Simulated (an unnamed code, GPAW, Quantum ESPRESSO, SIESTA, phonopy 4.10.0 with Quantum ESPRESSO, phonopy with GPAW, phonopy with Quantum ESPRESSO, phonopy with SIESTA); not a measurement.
**Be3Al (Pm-3m): zone-centre modes from displaced atoms**

Is this structure of Be3Al (Pm-3m) stable at the zone centre, and do the programs agree?

Program: Quantum ESPRESSO 7.5. Level of theory: DFT PBE, plane waves, GBRV ultrasoft pseudopotentials (first level). Results are calculated unless marked as measured.

The structure was built from a prototype and need not be the compound's stable phase.

### 1. The structure

Symmetry: Pm-3m, No. 221, cubic system. Conventional cell: a = 3.388 Å, b = 3.388 Å, c = 3.388 Å, α = 90.00°, β = 90.00°, γ = 90.00°. Al has 12 Be at 2.40 Å nearest. Be has 4 Al at 2.40 Å and 8 Be at 2.40 Å nearest. Farther neighbours are not listed.

Coordinates:

```cif
data_structure
_symmetry_space_group_name_H-M 'P 1'
_symmetry_Int_Tables_number 1
_cell_length_a 3.3877
_cell_length_b 3.3877
_cell_length_c 3.3877
_cell_angle_alpha 90.000
_cell_angle_beta 90.000
_cell_angle_gamma 90.000
_cell_volume 38.88
loop_
_atom_site_label
_atom_site_type_symbol
_atom_site_fract_x
_atom_site_fract_y
_atom_site_fract_z
_atom_site_occupancy
Al1 Al 0.00000 0.00000 0.00000 1
Be2 Be 0.00000 0.50000 0.50000 1
Be3 Be 0.50000 0.00000 0.50000 1
Be4 Be 0.50000 0.50000 0.00000 1
```

### 2. A probe with smearing

A cheap run with smearing and empty bands tells whether the crystal has a gap, which sets the smearing width and the k meshes later on.

This step: DFT PBE, scalar-relativistic, plane waves, PAW; PAW set soft_1 (unnamed code).

File input.yaml:

```yaml
crystal:
  lattice:
    - [3.3877297, 0.0, 0.0]
    - [0.0, 3.3877297, 0.0]
    - [0.0, 0.0, 3.3877297]
  atoms:
    - { symbol: Al, position: [0.0, 0.0, 0.0] }
    - { symbol: Be, position: [0.0, 0.5, 0.5] }
    - { symbol: Be, position: [0.5, 0.0, 0.5] }
    - { symbol: Be, position: [0.5, 0.5, 0.0] }
kpoints:
  mp_grid: { grid: [6, 6, 6] }
hamiltonian:
  xc: pbe
  pseudopotentials: { kind: paw, paw: { folder: soft_1 } }
scf:
  occupations: { method: gaussian, width: 0.1 }
output:
  forces: true
  stress: true
  eigenvalues: true
```

Run with:

```sh
dft run input.yaml --threads 4 --pin off --max-ram 9216MiB --backend cpu --events-out ev --progress --plain --runs-dir out
```

Numbers of over 12 decimals in the logs are rounded to 6 here.

Output:

```text
Engine: dft, aarch64-unknown-linux-gnu
Pseudopotentials: kind: paw
Pseudopotential: Al, paw, valence charge 3, recommended cutoff 420 eV (normal), soft_1/Al.paw
Pseudopotential: Be, paw, valence charge 2, recommended cutoff 420 eV (normal), soft_1/Be.paw
Functional definition: PBE
  parameter kappa = 0.804
  parameter beta = 0.066725
  exchange = pbe_x(kappa = kappa, mu = beta*pi^2/3)
  correlation = pbe_c(beta = beta)
Crystal: 4 atoms, lattice volume = 38.880 Å³
Basis set: ecut = 420 eV, 751 PW (Γ), exchange–correlation on 48×48×48 points (8 copies of the dense FFT grid, shifted against one another)
Bands: 9, of which v1, the nominal top of the filled ones, is band 5 counted from 1 (4 counted from 0)
Symmetry: 48 space group operations
Space group: Pm-3m (ITA 221), of the structure as read, at distance tolerance 3.4e-5 Å
k-points: 20 of 216
Non-local potential: Al, projectors of the file, l = 0: 2, l = 1: 2, l = 2: 1
[...]
Σ components = -814.519001   (vs F -814.519001, Δ=0.00e0)
--- Forces (eV/Å), atoms counted from 1 ---
  atom   1  Al    -0.00000000     0.00000000     0.00000000
  atom   2  Be     0.00000000    -0.00000000     0.00000000
  atom   3  Be    -0.00000000    -0.00000000     0.00000000
  atom   4  Be    -0.00000000     0.00000000    -0.00000000
  max |Σ_I F_I| component: 3.29e-32 eV/Å
--- Stress (GPa, compression-positive) ---
        9.631356       0.000000       0.000000
        0.000000       9.631356      -0.000000
        0.000000      -0.000000       9.631356
  P = ⅓ Tr σ = 9.6314 GPa (96.314 kbar)
--- Band table (eV; the first three rows and the last of 20) ---
  k-point 0: bands = ["-3.1595", "6.0260", "6.0260", "6.0260", "10.0298", "10.0298", "11.2796", "16.0799", "16.0799"]
  k-point 1: bands = ["-2.8609", "4.2113", "6.3609", "6.3609", "9.9767", "10.8317", "13.0906", "14.2013", "14.2013"]
  k-point 2: bands = ["-1.9800", "1.7270", "7.3600", "7.3600", "9.8719", "11.3308", "11.3879", "11.3879", "15.8508"]
  k-point 19: bands = ["3.5080", "3.5080", "3.5080", "4.2154", "6.3606", "7.2083", "7.2083", "7.2083", "22.0284"]
[key lines of the parts left out:]
SCF converged after 6 iterations
Free energy (F): -814.519001 eV
Fermi energy:    8.501558 eV
```

It took 0.24 s on 4 threads of Arm Neoverse V2, shared host; peak memory 0.25 GiB; 0.62 s of CPU time.

Worked out from the results:

- pressure: 9.631 GPa
- volume per atom: 9.720 Å³
- gap on the k-mesh: 0 eV

No gap opens on this mesh, so smearing is kept; the start stands at 9.6 GPa.

### 3. Relaxing the cell, Quantum ESPRESSO PBE

A level has its own equilibrium cell, which is sought here; levels that aren't relaxed below take the first one's cell. Plane waves with GBRV ultrasoft potentials: the basis doesn't move with the atoms and converges with the cutoff.

This step: DFT PBE, plane waves, GBRV ultrasoft pseudopotentials (Quantum ESPRESSO 7.5).

File relax.py:

```python
import os
import numpy as np
from ase.io import read, write
from ase.calculators.espresso import Espresso, EspressoProfile
from ase.constraints import FixSymmetry
from ase.optimize import BFGS
from ase.filters import FrechetCellFilter

def calculator(label):
    return Espresso(profile=EspressoProfile(command='mpirun -n 4 pw.x -nk 4', pseudo_dir=os.path.abspath('pseudo')), directory=label,
                    pseudopotentials={'Al': 'Al.upf', 'Be': 'Be.upf'}, kpts=(12, 12, 12),
                    input_data=dict(ecutwfc=61.0, ecutrho=366.0, occupations='smearing', smearing='fd', degauss=0.00735, conv_thr=1e-10,
                                    mixing_beta=0.7, electron_maxstep=200, tprnfor=True, tstress=True, disk_io='none'))

atoms = read('POSCAR')
atoms.set_constraint(FixSymmetry(atoms, symprec=1e-3))
atoms.calc = calculator('relax')
opt = BFGS(FrechetCellFilter(atoms), trajectory='relax.traj')
if not opt.run(fmax=0.002, steps=80):
    raise RuntimeError('relaxation not converged')
print('cell', atoms.cell.cellpar().round(4), 'volume per atom', round(atoms.get_volume() / len(atoms), 4))
```

File POSCAR:

```
Al Be
 1.0000000000000000
     3.3877297000000000    0.0000000000000000    0.0000000000000000
     0.0000000000000000    3.3877297000000000    0.0000000000000000
     0.0000000000000000    0.0000000000000000    3.3877297000000000
 Al  Be 
   1   3
Direct
  0.0000000000000000  0.0000000000000000  0.0000000000000000
  0.0000000000000000  0.5000000000000000  0.5000000000000000
  0.5000000000000000  0.0000000000000000  0.5000000000000000
  0.5000000000000000  0.5000000000000000  0.0000000000000000
```

Run with:

```sh
python relax.py
```

Output:

```text
[clock times left out]
Step          Energy          fmax
BFGS:    0    -1243.001415        0.582921
BFGS:    1    -1243.015402        0.536202
BFGS:    2    -1243.095198        0.028548
BFGS:    3    -1243.095445        0.001569
cell [ 3.4816  3.4816  3.4816 90.     90.     90.    ] volume per atom 10.5502
```

The steps of the relaxation:

```
step  energy less that of the first step (eV)  volume (Å³)
   1                                   0.0000        38.88
   2                                  -0.0140        39.12
   3                                  -0.0938        42.03
   4                                  -0.0940        42.20
```

```
conventional cell, symmetrised  before  after  change
                         a (Å)   3.388  3.482  +2.8 %
                         b (Å)   3.388  3.482  +2.8 %
                         c (Å)   3.388  3.482  +2.8 %
              volume (Å³/atom)    9.72  10.55  +8.5 %
```

Final coordinates:

```xyz
4
Lattice="3.4816 0.0000 0.0000 0.0000 3.4816 0.0000 0.0000 0.0000 3.4816" Properties=species:S:1:pos:R:3 pbc="T T T"
Al    0.0000    0.0000    0.0000
Be    0.0000    1.7408    1.7408
Be    1.7408    0.0000    1.7408
Be    1.7408    1.7408    0.0000
```

Numbers from this step:

```
volume per atom : 10.55 Å³
```

The cutoff is raised for this step, since the stress converges more slowly than the forces and a low one would shrink the cell.

### 4. Displaced cells, Quantum ESPRESSO PBE (own cell)

At the zone centre all cells move alike, so single atoms of the unit cell are moved, by 0.02 Å along the few directions that symmetry leaves unlike.

File forces.py:

```python
import os
import numpy as np
from ase.io import read, write
from ase.calculators.espresso import Espresso, EspressoProfile
from glob import glob

def calculator(label):
    return Espresso(profile=EspressoProfile(command='mpirun -n 4 pw.x -nk 4', pseudo_dir=os.path.abspath('pseudo')), directory=label,
                    pseudopotentials={'Al': 'Al.upf', 'Be': 'Be.upf'}, kpts=(12, 12, 12),
                    input_data=dict(ecutwfc=45.0, ecutrho=270.0, occupations='smearing', smearing='fd', degauss=0.00735, conv_thr=1e-10,
                                    mixing_beta=0.7, electron_maxstep=200, tprnfor=True, tstress=False, disk_io='none'))

forces = []
for name in sorted(glob('POSCAR-*')):
    atoms = read(name, format='vasp')
    atoms.calc = calculator(name.replace('POSCAR', 'disp'))
    forces.append(atoms.get_forces())
    print(name, 'energy', round(atoms.get_potential_energy(), 6), 'eV  largest force', round(float(abs(forces[-1]).max()), 5), 'eV/A', flush=True)
np.save('forces.npy', np.array(forces))
```

File POSCAR:

```
Al Be
 1.0000000000000000
     3.4815562000000000    0.0000000000000000    0.0000000000000000
     0.0000000000000000    3.4815562000000000    0.0000000000000000
     0.0000000000000000    0.0000000000000000    3.4815562000000000
 Al  Be 
   1   3
Direct
  0.0000000000000000  0.0000000000000000  0.0000000000000000
  0.0000000000000000  0.5000000000000000  0.5000000000000000
  0.5000000000000000  0.0000000000000000  0.5000000000000000
  0.5000000000000000  0.5000000000000000  0.0000000000000000
```

File displace.py:

```python
import phonopy
from phonopy.interface.calculator import read_crystal_structure, write_supercells_with_displacements

cell, info = read_crystal_structure('POSCAR', interface_mode='vasp')
ph = phonopy.Phonopy(cell, supercell_matrix=[1, 1, 1], primitive_matrix='P')
ph.generate_displacements(distance=0.02)
write_supercells_with_displacements('vasp', ph.supercell, ph.supercells_with_displacements)
ph.save('phonopy_disp.yaml')
print(len(ph.supercells_with_displacements), 'displaced supercells of', len(ph.supercell), 'atoms')
```

Run with:

```sh
python displace.py
python forces.py
```

Output:

```text
POSCAR-001 energy -1243.093024 eV  largest force 0.17479 eV/A
POSCAR-002 energy -1243.094063 eV  largest force 0.0758 eV/A
```

The largest force components lie between 0.076 and 0.17 eV/Å. The forces are taken at 45 Ry, well under the cutoff of the relaxation, so they carry a larger basis error.

### 5. Force constants by phonopy, Quantum ESPRESSO PBE (own cell)

Forces over shifts give the constants, symmetry fills in the rest, and the drift of the forces is removed so that the acoustic modes vanish at Γ.

File phonons.py:

```python
import numpy as np
import phonopy

ph = phonopy.load('phonopy_disp.yaml', produce_fc=False, is_nac=False)
f = np.load('forces.npy')
ph.forces = f - f.mean(axis=1, keepdims=True)
ph.produce_force_constants()
ph.symmetrize_force_constants()
ph.run_qpoints([[0, 0, 0]])
print('THz', np.round(ph.qpoints.frequencies[0], 3))
ph.set_irreps([0, 0, 0], degeneracy_tolerance=0.05)
ph.show_irreps()
```

Run with:

```sh
python phonons.py
```

Output:

```text
THz [-0.     0.     0.     7.374  7.374  7.374 13.36  13.36  13.36  13.499
 13.499 13.499]

-------------------------------
  Irreducible representations
-------------------------------
q-point: [0. 0. 0.]
Point group: m-3m
Point group at q-point: m-3m

Original rotation matrices:

     1         2         3         4         5         6
 --------  --------  --------  --------  --------  --------
  1  0  0  -1  0  0   0 -1  0   0  1  0  -1  0  0   1  0  0
  0  1  0   0 -1  0   1  0  0  -1  0  0   0 -1  0   0  1  0
  0  0  1   0  0 -1   0  0  1   0  0 -1   0  0  1   0  0 -1

     7         8         9        10        11        12
 --------  --------  --------  --------  --------  --------
  0  1  0   0 -1  0   1  0  0  -1  0  0   0 -1  0   0  1  0
 -1  0  0   1  0  0   0 -1  0   0  1  0  -1  0  0   1  0  0
  0  0  1   0  0 -1   0  0 -1   0  0  1   0  0 -1   0  0  1

    13        14        15        16        17        18
 --------  --------  --------  --------  --------  --------
 -1  0  0   1  0  0   0  1  0   0 -1  0   0  0  1   0  0 -1
  0  1  0   0 -1  0   1  0  0  -1  0  0   1  0  0  -1  0  0
  0  0 -1   0  0  1   0  0 -1   0  0  1   0  1  0   0 -1  0

    19        20        21        22        23        24
 --------  --------  --------  --------  --------  --------
  0  0  1   0  0 -1   0  0  1   0  0 -1   0  0  1   0  0 -1
  0 -1  0   0  1  0  -1  0  0   1  0  0   0  1  0   0 -1  0
  1  0  0  -1  0  0   0 -1  0   0  1  0  -1  0  0   1  0  0

    25        26        27        28        29        30
 --------  --------  --------  --------  --------  --------
  0  0 -1   0  0  1   0  0 -1   0  0  1   0  0 -1   0  0  1
  1  0  0  -1  0  0   0 -1  0   0  1  0  -1  0  0   1  0  0
  0 -1  0   0  1  0  -1  0  0   1  0  0   0  1  0   0 -1  0

    31        32        33        34        35        36
 --------  --------  --------  --------  --------  --------
  0  0 -1   0  0  1   0  1  0   0 -1  0   1  0  0  -1  0  0
[...]
37        38        39        40        41        42
 --------  --------  --------  --------  --------  --------
[...]
43        44        45        46        47        48
 --------  --------  --------  --------  --------  --------
[...]
Transformation matrix:

 1.000  0.000  0.000
 0.000  1.000  0.000
 0.000  0.000  1.000

Rotation matrices after transformation matrix:

     E         i        C4        S4       C4^2       sgh
 --------  --------  --------  --------  --------  --------
[...]
C4        S4       C4^2       sgh       C2        sgd
 --------  --------  --------  --------  --------  --------
[...]
C4^2       sgh       C2        sgd       C3        S6
 --------  --------  --------  --------  --------  --------
[...]
C2        sgd       C3        S6        C4        S4
 --------  --------  --------  --------  --------  --------
[...]
C3        S6        C2        sgd       C3        S6
 --------  --------  --------  --------  --------  --------
[...]
C4        S4        C3        S6        C4        S4
 --------  --------  --------  --------  --------  --------
[...]
0  1  0   0 -1  0   0  0  1   0  0 -1   0  0  1   0  0 -1
  1  0  0  -1  0  0   1  0  0  -1  0  0   0 -1  0   0  1  0

    C3        S6        C2        sgd       C3        S6
 --------  --------  --------  --------  --------  --------
  0 -1  0   0  1  0  -1  0  0   1  0  0   0 -1  0   0  1  0
  0  0  1   0  0 -1   0  0  1   0  0 -1   0  0 -1   0  0  1
 -1  0  0   1  0  0   0  1  0   0 -1  0   1  0  0  -1  0  0

    C2        sgd       C3        S6        C4        S4
 --------  --------  --------  --------  --------  --------
 -1  0  0   1  0  0   0  1  0   0 -1  0   1  0  0  -1  0  0
  0  0 -1   0  0  1   0  0 -1   0  0  1   0  0 -1   0  0  1
  0 -1  0   0  1  0  -1  0  0   1  0  0   0  1  0   0 -1  0

Character table:

  1 (   0.000): T1u
    ( 3,   0.0) ( 3, 180.0) ( 1,   0.0) ( 1, 180.0) ( 1, 180.0) ( 1,   0.0)
    ( 1,   0.0) ( 1, 180.0) ( 1, 180.0) ( 1,   0.0) ( 1, 180.0) ( 1,   0.0)
    ( 1, 180.0) ( 1,   0.0) ( 1, 180.0) ( 1,   0.0) ( 0,   0.0) ( 0,   0.0)
    ( 1, 180.0) ( 1,   0.0) ( 0,   0.0) ( 0,   0.0) ( 1,   0.0) ( 1, 180.0)
    ( 0,   0.0) ( 0,   0.0) ( 1, 180.0) ( 1,   0.0) ( 0,   0.0) ( 0,   0.0)
    ( 1,   0.0) ( 1, 180.0) ( 0,   0.0) ( 0,   0.0) ( 1,   0.0) ( 1, 180.0)
    ( 0,   0.0) ( 0,   0.0) ( 1, 180.0) ( 1,   0.0) ( 0,   0.0) ( 0,   0.0)
    ( 1, 180.0) ( 1,   0.0) ( 0,   0.0) ( 0,   0.0) ( 1,   0.0) ( 1, 180.0)

  4 (   7.374): T1u
    ( 3,   0.0) ( 3, 180.0) ( 1,   0.0) ( 1, 180.0) ( 1, 180.0) ( 1,   0.0)
    ( 1,   0.0) ( 1, 180.0) ( 1, 180.0) ( 1,   0.0) ( 1, 180.0) ( 1,   0.0)
    ( 1, 180.0) ( 1,   0.0) ( 1, 180.0) ( 1,   0.0) ( 0,   0.0) ( 0,   0.0)
    ( 1, 180.0) ( 1,   0.0) ( 0,   0.0) ( 0,   0.0) ( 1,   0.0) ( 1, 180.0)
    ( 0,   0.0) ( 0,   0.0) ( 1, 180.0) ( 1,   0.0) ( 0,   0.0) ( 0,   0.0)
    ( 1,   0.0) ( 1, 180.0) ( 0,   0.0) ( 0,   0.0) ( 1,   0.0) ( 1, 180.0)
    ( 0,   0.0) ( 0,   0.0) ( 1, 180.0) ( 1,   0.0) ( 0,   0.0) ( 0,   0.0)
    ( 1, 180.0) ( 1,   0.0) ( 0,   0.0) ( 0,   0.0) ( 1,   0.0) ( 1, 180.0)

  7 (  13.360): T2u
[...]
10 (  13.499): T1u
    ( 3,   0.0) ( 3, 180.0) ( 1,   0.0) ( 1, 180.0) ( 1, 180.0) ( 1,   0.0)
    ( 1,   0.0) ( 1, 180.0) ( 1, 180.0) ( 1,   0.0) ( 1, 180.0) ( 1,   0.0)
    ( 1, 180.0) ( 1,   0.0) ( 1, 180.0) ( 1,   0.0) ( 0,   0.0) ( 0,   0.0)
    ( 1, 180.0) ( 1,   0.0) ( 0,   0.0) ( 0,   0.0) ( 1,   0.0) ( 1, 180.0)
    ( 0,   0.0) ( 0,   0.0) ( 1, 180.0) ( 1,   0.0) ( 0,   0.0) ( 0,   0.0)
    ( 1,   0.0) ( 1, 180.0) ( 0,   0.0) ( 0,   0.0) ( 1,   0.0) ( 1, 180.0)
    ( 0,   0.0) ( 0,   0.0) ( 1, 180.0) ( 1,   0.0) ( 0,   0.0) ( 0,   0.0)
    ( 1, 180.0) ( 1,   0.0) ( 0,   0.0) ( 0,   0.0) ( 1,   0.0) ( 1, 180.0)
```

Worked out from the results:

| Property | Result |
| --- | --- |
| highest optical zone-centre mode (no LO-TO term) | 450.3 cm⁻¹ |
| lowest optical zone-centre mode | 246.0 cm⁻¹ |

No LO-TO term; unit eigenvectors of the mass-weighted matrix. The modes at Γ (shares of kinetic energy by element, %):

```
mode  frequency (cm⁻¹)  symmetry  Al %  Be %
   1               0.0       T1u    50    50
   2               0.0       T1u    50    50
   3               0.0       T1u    50    50
   4             246.0       T1u     9    91
   5             246.0       T1u     9    91
   6             246.0       T1u     9    91
   7             445.7       T2u     0   100
   8             445.7       T2u     0   100
   9             445.7       T2u     0   100
  10             450.3       T1u    41    59
  11             450.3       T1u    41    59
  12             450.3       T1u    41    59
```

Displacements in mode 5 (246.0 cm⁻¹), the largest set to 1:
```
Al1  0.08  0.01 -0.19
Be2 -0.43  0.01 -0.21
Be3  0.09 -0.05 -0.21
Be4  0.09  0.01  1.00
```

Displacements in mode 12 (450.3 cm⁻¹), the largest set to 1:
```
Al1  0.68  0.02 -0.07
Be2 -0.03 -0.03  0.10
Be3 -1.00  0.00  0.10
Be4 -1.00 -0.03  0.00
```

The lowest optical mode at Γ lies at 246 cm⁻¹.

### 6. Displaced cells, GPAW PBE

Plane waves don't move with the atoms and converge with the cutoff; the PAW setups add fixed atomic parts.

This step: DFT PBE, scalar-relativistic, plane waves, GPAW PAW setups (GPAW 26.7.0).

File forces.py:

```python
import os
import numpy as np
from ase.io import read, write
from gpaw import GPAW, PW, FermiDirac
from glob import glob
from ase.parallel import parprint, world

def calculator(label):
    return GPAW(mode=PW(650), xc='PBE', kpts={'size': (12, 12, 12), 'gamma': True}, occupations=FermiDirac(0.1),
                convergence={'forces': 1e-4, 'density': 1e-7}, maxiter=200, txt=label + '.txt')

forces = []
for name in sorted(glob('POSCAR-*')):
    atoms = read(name, format='vasp')
    atoms.calc = calculator(name.replace('POSCAR', 'disp'))
    forces.append(atoms.get_forces())
    parprint(name, 'energy', round(atoms.get_potential_energy(), 6), 'eV  largest force', round(float(abs(forces[-1]).max()), 5), 'eV/A', flush=True)
if world.rank == 0:
    np.save('forces.npy', np.array(forces))
```

POSCAR is that of step 4.

displace.py is that of step 4.

Run with:

```sh
python displace.py
mpirun -n 4 gpaw python forces.py
```

Output:

```text
POSCAR-001 energy -13.721769 eV  largest force 0.17714 eV/A
POSCAR-002 energy -13.722839 eV  largest force 0.07603 eV/A
```

Numbers from this step:

```yaml
net_force_left_over_by_displaced_cell: 0, 0 eV/Å
```

The largest force components lie between 0.076 and 0.18 eV/Å.

(Continued in part 2 of 2.)

[Host names and launcher messages were left out of these logs when they were recorded.]

[Logs are printed without paths, hosts, clocks, repeated set-up lines and the standing remarks that a program may print on its own settings, such as how far it seeks lower states.]

[Hosts, paths, dates, database ids (printed as entryN), source tags and the programs' standing remarks are cut or masked in the printed files.]
